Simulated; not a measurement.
**Quasiparticle gap of Ge5H (hydrogen-terminated (111) film, 10 layers)**

Wanted: the fundamental gap of Ge5H (hydrogen-terminated (111) film, 10 layers) with a many-body correction, and what it costs.

Method: HSE06, then G0W0 on it, plane waves, PAW, in the unnamed code.

## (1) Starting point

The cell holds 12 atoms: 10 Ge and 2 H. Its edges and angles: a = 4.001 Å, b = 4.001 Å, c = 57.000 Å, α = 90.0°, β = 90.0°, γ = 120.0°. It derives from Ge. Vacuum lies along c.

The structure was relaxed with PBEsol (ions only). The runs that relaxed it are not among those shown. The Coulomb interaction is cut off across the vacuum.

## (2) The starting point: HSE06

HSE06 mixes in a quarter of exact exchange at short range. Exchange couples all pairs of k points, which makes a full band path dear, so levels are read on the mesh and at chosen points.

This step: DFT, HSE06, plane waves, PAW; PAW set soft_1.

input.yaml

```yaml
crystal:
  lattice:
    - [4.000810168, 0.0, 0.0]
    - [-2.000405084, 3.4648032412, 0.0]
    - [0.0, 0.0, 57.0]
  atoms:
    - { symbol: Ge, position: [0.3333333333, 0.6666666667, 0.3788484004] }
    - { symbol: Ge, position: [0.0, 0.0, 0.3925667021] }
    - { symbol: Ge, position: [0.0, 0.0, 0.4354536141] }
    - { symbol: Ge, position: [0.6666666667, 0.3333333333, 0.4498048235] }
    - { symbol: Ge, position: [0.6666666667, 0.3333333333, 0.4928244269] }
    - { symbol: Ge, position: [0.3333333333, 0.6666666667, 0.5071755731] }
    - { symbol: Ge, position: [0.3333333333, 0.6666666667, 0.5501951765] }
    - { symbol: Ge, position: [0.0, 0.0, 0.5645463859] }
    - { symbol: Ge, position: [0.0, 0.0, 0.6074332979] }
    - { symbol: Ge, position: [0.6666666667, 0.3333333333, 0.6211515996] }
    - { symbol: H, position: [0.3333333333, 0.6666666667, 0.3516051831] }
    - { symbol: H, position: [0.6666666667, 0.3333333333, 0.6483948169] }
  periodic: [true, true, false]
kpoints:
  mp_grid: { grid: [6, 6, 1] }
  band_path:
    path: [[0.0, 0.0, 0.0], [0.5, 0.0, 0.0], [0.3333333333, 0.3333333333, 0.0]]
    npoints: 1
hamiltonian:
  xc: hse06
  pseudopotentials: { kind: paw, paw: { folder: soft_1 } }
scf:
  occupations: { method: fixed }
  n_extra_bands: 8
output:
  eigenvalues: true
```

Started as:

```
$ dft run input.yaml --threads 3 --pin off --max-ram 92160MiB --backend cuda --events-out ev --progress --plain --runs-dir out --devices 1 --max-vram 13GiB
```

Numbers of over 12 decimals in the logs are rounded to 6 here.

The log of the run:

```text
scf.n_extra_bands = 8 over 71 filled bands (N_el = 142.0): the run solves 79 bands
GPUs: using 1 of 1 available (devices: 1).
Engine: dft, x86_64-unknown-linux-gnu
Pseudopotentials: kind: paw
Pseudopotential: Ge, paw, valence charge 14, recommended cutoff 420 eV (normal), soft_1/Ge.paw
Pseudopotential: H, paw, valence charge 1, recommended cutoff 420 eV (normal), soft_1/H.paw
Functional definition: HSE06
  parameter a = 0.25
  parameter omega = 0.11/bohr
  exchange = pbe_x - a*pbe_x_sr(omega) + a*exact_x_sr(omega)
  correlation = pbe_c
davidson cushion auto → on  (no smearing: the cushion is to keep the highest requested band from converging to the state above it; pin scf.eigensolver.cushion to override)
device memory: the entry about to start is reckoned to put 5.7 GiB on a device that reports 55.2 GiB free (of which the cap on the GPU budget leaves the run 13.0 GiB)
GPU FFT provider: cuFFT
GPU libraries: cuBLAS 13.8.2, cuFFT 12.4.0, cuSOLVER 12.3.4
Crystal: 12 atoms, lattice volume = 790.135 Å³
Basis set: ecut = 420 eV, 15563 PW (Γ)
Bands: 79, of which v1, the nominal top of the filled ones, is band 71 counted from 1 (70 counted from 0)
Symmetry: 12 space group operations
Space group: P-3m1 (ITA 164), of the structure as read, at distance tolerance 9.2e-5 Å
k-points: 7 of 36
Non-local potential: Ge, projectors of the file, l = 0: 2, l = 1: 2, l = 2: 3, l = 3: 1
Non-local potential: H, projectors of the file, l = 0: 2, l = 1: 1
PAW form: soft (Blöchl's): semilocal exchange-correlation on the pseudo side does not see the compensation charge
PAW frozen core: Ge, regenerated for the run's functional, and the local potential with it (the file was generated under x = pbe(κ = 0.804, μ = 0.219515), c = pbe(β = 0.066725))
PAW one-centre angular grid: Ge, 590 points (default); XC on 64 Gauss nodes
PAW one-centre angular grid: H, 110 points (default); XC on 64 Gauss nodes
Initial density: superposition of atomic densities (neutral atoms: chi_scale 0, normalization atom)
Initial wavefunctions: pseudopotential atomic-orbital guess
GPU buffer pool allocated for 279936 grid points (all kernels)
GPU transforms: local potential and band sums: pruned to the plane-wave sphere, on 27×27×384
Functional: x = pbe(κ = 0.804, μ = 0.219515), c = pbe(β = 0.066725), warm-up for x = pbe(κ = 0.804, μ = 0.219515) + 0.25 (exact − pbe) at short range (hse, ω = 0.207870 Å⁻¹), c = pbe(β = 0.066725); HSE06 as pw.x's `hse` composes it (authors' and Libxc's form: `xc: wpbeh`)
iter 1 solved again at ethr=2.37e-3 eV; its pass at ethr=1.00e-1 eV (dr2=3.37e0 eV) is discarded
SCF iter   1: F=—  HF=-42981.574577 eV  |F-HF|=—  |Δ(HF+E_count)|=         —  Δρ=2.38e-2  dr2=3.65e0  ethr=2.37e-3  ⟨swp⟩=5.6  Hψ=3028  notcnv=0
preconditioner: auto → none  [insulator: Δε(μ)=0.399 eV  Ē_g=21.234 eV  n_scr=138 (ndim 8)  ℏωp=15.7 eV  f_vac=0.675]
SCF iter   2: F=—  HF=-42981.011734 eV  |F-HF|=—  |Δ(HF+E_count)|=   5.63e-1  Δρ=1.06e-2  dr2=8.74e-1  ethr=2.37e-3  ⟨swp⟩=3.3  Hψ=1255  notcnv=0  defer=1
SCF iter   3: F=—  HF=-42982.715943 eV  |F-HF|=—  |Δ(HF+E_count)|=    1.70e0  Δρ=1.00e-2  dr2=3.06e1  ethr=6.15e-4  ⟨swp⟩=8.6  Hψ=1683  notcnv=0  defer=27  recentre
SCF iter   4: F=—  HF=-42980.968257 eV  |F-HF|=—  |Δ(HF+E_count)|=    1.75e0  Δρ=2.43e-3  dr2=2.81e-1  ethr=6.15e-4  ⟨swp⟩=6.1  Hψ=1462  notcnv=0  defer=5
SCF iter   5: F=—  HF=-42980.941302 eV  |F-HF|=—  |Δ(HF+E_count)|=   2.70e-2  Δρ=1.73e-3  dr2=4.13e-2  ethr=1.98e-4  ⟨swp⟩=4.1  Hψ=1277  notcnv=0  defer=1
iter 6 solved again at ethr=1.80e-6 eV; its pass at ethr=2.91e-5 eV (dr2=2.55e-3 eV) is discarded
SCF iter   6: F=—  HF=-42980.939878 eV  |F-HF|=—  |Δ(HF+E_count)|=   1.42e-3  Δρ=5.32e-4  dr2=2.56e-3  ethr=1.80e-6  ⟨swp⟩=4.1  Hψ=2721  notcnv=0
SCF iter   7: F=—  HF=-42980.939826 eV  |F-HF|=—  |Δ(HF+E_count)|=   5.14e-5  Δρ=1.67e-4  dr2=1.23e-3  ethr=1.80e-6  ⟨swp⟩=3.0  Hψ=1254  notcnv=0
SCF iter   8: F=—  HF=-42980.939728 eV  |F-HF|=—  |Δ(HF+E_count)|=   9.82e-5  Δρ=3.90e-5  dr2=1.29e-4  ethr=8.65e-7  ⟨swp⟩=3.1  Hψ=1229  notcnv=0
[...]
SCF 1 stopped early in 9 iterations: F = -42980.939714 eV  dr2 = 3.05e-6
  greatest PAW one-centre occupation: 0.998 electrons in one spin orbital (limit 2), on the Ge atom at site 9 (counted from 0), in its partial waves of l = 2
GPU FFT provider: cuFFT
GPU libraries: cuBLAS 13.8.2, cuFFT 12.4.0, cuSOLVER 12.3.4
Initial density: handed on by an earlier stage of this run
Initial wavefunctions: those handed on with the density
GPU buffer pool allocated for 279936 grid points (all kernels)
GPU transforms: local potential and band sums: pruned to the plane-wave sphere, on 27×27×384
Functional: x = pbe(κ = 0.804, μ = 0.219515) + 0.25 (exact − pbe) at short range (hse, ω = 0.207870 Å⁻¹), c = pbe(β = 0.066725); HSE06 as pw.x's `hse` composes it (authors' and Libxc's form: `xc: wpbeh`)
Exchange kernel: α = 0.2500, screened, ω = 0.2079 Å⁻¹, Wigner–Seitz truncation, v(0) = 1046.7801 eV·Å³, q-mesh 6×6×1, nearest image of the exchange supercell L = 24.00 Å, pair-density grid 18×18×225, without the augmentation charges, whose exchange is taken in its separable form by FFT convolution over the k-point mesh (sized by the pseudopotential files, 24×24×384 at the most), smooth part of the exact exchange by density-matrix convolution in up to 10.16 GiB of GPU memory as planned if the GPU has room (build and FFT work areas not counted)
Frozen-core exchange: fock
[...]
preconditioner: auto → none  [insulator: Δε(μ)=0.927 eV  Ē_g=9.095 eV  n_scr=138 (ndim 8)  ℏωp=8.6 eV  f_vac=0.686]
SCF iter   2: F=—  HF=-42989.905151 eV  |F-HF|=—  |Δ(HF+E_count)|=   8.62e-2  Δρ=8.34e-4  dr2=1.45e-2  ethr=2.15e-8  ⟨swp⟩=7.7  Hψ=2994  notcnv=0
SCF iter   3: F=—  HF=-42989.904798 eV  |F-HF|=—  |Δ(HF+E_count)|=   3.54e-4  Δρ=2.87e-4  dr2=7.86e-3  ethr=2.15e-8  ⟨swp⟩=6.1  Hψ=2417  notcnv=0
SCF iter   4: F=—  HF=-42989.954092 eV  |F-HF|=—  |Δ(HF+E_count)|=   4.93e-2  Δρ=5.36e-4  dr2=1.53e-3  ethr=2.15e-8  ⟨swp⟩=7.9  Hψ=2972  notcnv=0  defer=1
SCF iter   5: F=—  HF=-42989.953488 eV  |F-HF|=—  |Δ(HF+E_count)|=   6.04e-4  Δρ=3.60e-5  dr2=2.18e-4  ethr=2.15e-8  ⟨swp⟩=5.0  Hψ=2315  notcnv=0
SCF iter   6: F=-42989.954461 eV  HF=-42989.954500 eV  |F-HF|=3.94e-5  |Δ(HF+E_count)|=   1.01e-3  Δρ=7.26e-5  dr2=5.06e-5  ethr=2.15e-8  ⟨swp⟩=5.7  Hψ=2062  notcnv=0
SCF 2 stopped early in 6 iterations: F = -42989.954461 eV  dr2 = 5.06e-5
  greatest PAW one-centre occupation: 0.998 electrons in one spin orbital (limit 2), on the Ge atom at site 0 (counted from 0), in its partial waves of l = 2
hybrid outer 1: dexx = +5.851e-2 eV, tail = 4.67e-4 eV
GPU FFT provider: cuFFT
GPU libraries: cuBLAS 13.8.2, cuFFT 12.4.0, cuSOLVER 12.3.4
GPU buffer pool allocated for 279936 grid points (all kernels)
GPU transforms: local potential and band sums: pruned to the plane-wave sphere, on 27×27×384
Exchange kernel: α = 0.2500, screened, ω = 0.2079 Å⁻¹, Wigner–Seitz truncation, v(0) = 1046.7801 eV·Å³, q-mesh 6×6×1, nearest image of the exchange supercell L = 24.00 Å, pair-density grid 18×18×225, without the augmentation charges, whose exchange is taken in its separable form by FFT convolution over the k-point mesh (sized by the pseudopotential files, 24×24×384 at the most), smooth part of the exact exchange by density-matrix convolution in up to 10.16 GiB of GPU memory as planned if the GPU has room (build and FFT work areas not counted)
Frozen-core exchange: fock
SCF iter   1: F=—  HF=-42989.956146 eV  |F-HF|=—  |Δ(HF+E_count)|=         —  Δρ=5.60e-5  dr2=6.16e-5  ethr=1.64e-6  ⟨swp⟩=3.1  Hψ=1263  notcnv=0
preconditioner: auto → none  [insulator: Δε(μ)=1.000 eV  Ē_g=24.380 eV  n_scr=138 (ndim 8)  ℏωp=15.7 eV  f_vac=0.687]
SCF iter   2: F=—  HF=-42989.956144 eV  |F-HF|=—  |Δ(HF+E_count)|=   1.72e-6  Δρ=1.15e-5  dr2=9.73e-6  ethr=3.83e-8  ⟨swp⟩=4.1  Hψ=1546  notcnv=0
iter 3 solved again at ethr=6.03e-10 eV; its pass at ethr=6.29e-9 eV (dr2=8.56e-7 eV) is discarded
SCF iter   3: F=—  HF=-42989.956148 eV  |F-HF|=—  |Δ(HF+E_count)|=   3.97e-6  Δρ=4.87e-6  dr2=1.16e-6  ethr=6.03e-10  ⟨swp⟩=3.9  Hψ=2761  notcnv=0
SCF iter   4: F=-42989.956148 eV  HF=-42989.956148 eV  |F-HF|=2.03e-9  |Δ(HF+E_count)|=   1.87e-7  Δρ=1.66e-6  dr2=7.33e-8  ethr=6.03e-10  ⟨swp⟩=4.0  Hψ=1342  notcnv=0
SCF 3 converged in 4 iterations: F = -42989.956148 eV  dr2 = 7.33e-8
hybrid outer 2: dexx = +6.411e-6 eV, tail = 3.22e-7 eV, Δε = 1.31e-2 eV (about 5.39e-4 eV left of the loop's levels)
device memory: the entry about to start is reckoned to put 2.1 GiB on a device that reports 59.9 GiB free (of which the cap on the GPU budget leaves the run 13.0 GiB)
NSCF: frozen V_eff on 3 k-points
hybrid SCF converged: 2 outer / 10 inner (+9 warm-up), last move |dexx| = 6.41e-6 eV, tail = 3.22e-7 eV
Stability not checked: this state was not tested for a lower state beside it, because the functional holds exact exchange (a hybrid, or Hartree-Fock), whose exchange loop this test does not read (fock_operator; see scf.lower_state_search)
Free energy (F): -42989.956149 eV
Frozen-core exchange: fock
Harris-Foulkes:  -42989.956149 eV  (|F-HF|=2.03e-9)
Internal energy: -42989.956149 eV  (E = F + TS)
E sigma→0 (E₀):  -42989.956149 eV
Fermi energy:    -4.625879 eV
--- Per-component energies (eV) ---
  E_band       = -3680.571731
  E_kinetic    = 945.691799
  E_local      = -1181335.811223  (includes V_loc(G=0)·N_el)
  E_nonlocal   = 2174.251359
  E_hartree    = 589264.499029
  E_xc         = -590.762325
  E_vxc        = -539.893668  (∫ρ·V_xc dr)
  E_exx        = -548.861786  (= α·E_x^exact, valence–valence)
  E_paw        = -19733.957519  (= ΣΔE_a)
  E_vpaw       = -2356.054408  (= ΣTr[D̂ρ^β])
  E_aug_tail   = -0.001639  (compensation charges beyond the density's cutoff)
  E_ewald      = 566838.649831
  E_core_change = -3.653675  (= ΣΔE_core)
  E_smearing   = -0.000000  (= −TS)
  E_closure    = 0.000000  (closes the sum)
  Σ components = -42989.956149   (vs F -42989.956149, Δ=-1.46e-11)
--- Band table (eV; the first three rows and the last of 7) ---
  k-point 0: bands = [... 67 lower, -4.9751, -4.9751, -4.6259, -4.6259, -3.6250, -3.4562, -3.2396, -3.1117, ... 4 higher]
  k-point 1: bands = [... 67 lower, -5.9447, -5.5241, -5.4798, -5.0966, -2.4309, -2.2275, -2.1979, -2.0705, ... 4 higher]
  k-point 2: bands = [... 67 lower, -6.7518, -6.2605, -6.2090, -5.8580, -3.0950, -2.9737, -2.7423, -2.3748, ... 4 higher]
  k-point 6: bands = [... 67 lower, -7.4848, -7.2552, -7.2552, -7.1662, -2.0188, -2.0188, -1.9545, -0.8846, ... 4 higher]
  the weakly bound empty levels are not read free of the cell's end (exact_exchange)
```

It took 2 min on 1 × NVIDIA H100 80GB HBM3 (shared by 6 runs) with 3 threads of AMD EPYC 7R13 (Zen 3), shared host; peak memory 2.5 GiB; 2.8 min of CPU time.

In the SCF lines HF is the Harris–Foulkes energy and dr2 the Hartree energy of the density residual, in eV; the loop may stop once dr2 is under the threshold and the program's other checks hold. Hψ counts applications of the Hamiltonian.

This step gave:

```yaml
gap: 1.001 eV
valence_top_at: Γ
conduction_bottom_at: Γ
least_direct_gap: 1.001 eV
cell_height: 57 Å
thickness_between_outer_atoms: 16.92 Å
ionisation_potential_top_face: 4.626 eV
electron_affinity_top_face: 3.625 eV
exact_exchange_fraction: 0.25
```

The gap is direct, at Γ.

(Part 1 of 2 ends here.)

[Paths, hosts, dates, memory and timing lines, banners, echoed tables and standing remarks are left out of the program output.]

[Logs are printed without paths, hosts, clocks, repeated set-up lines and the standing remarks that a program may print on its own settings, such as how far it seeks lower states.]

[Runs of the session that timed out or met a known fault of the program may be left out.]

[Cells called generated may have been cut or substituted from an entry of the Crystallography Open Database or the Materials Project.]

[Hosts, paths, dates, database ids (printed as entryN), source tags and the programs' standing remarks are cut or masked in the printed files.]
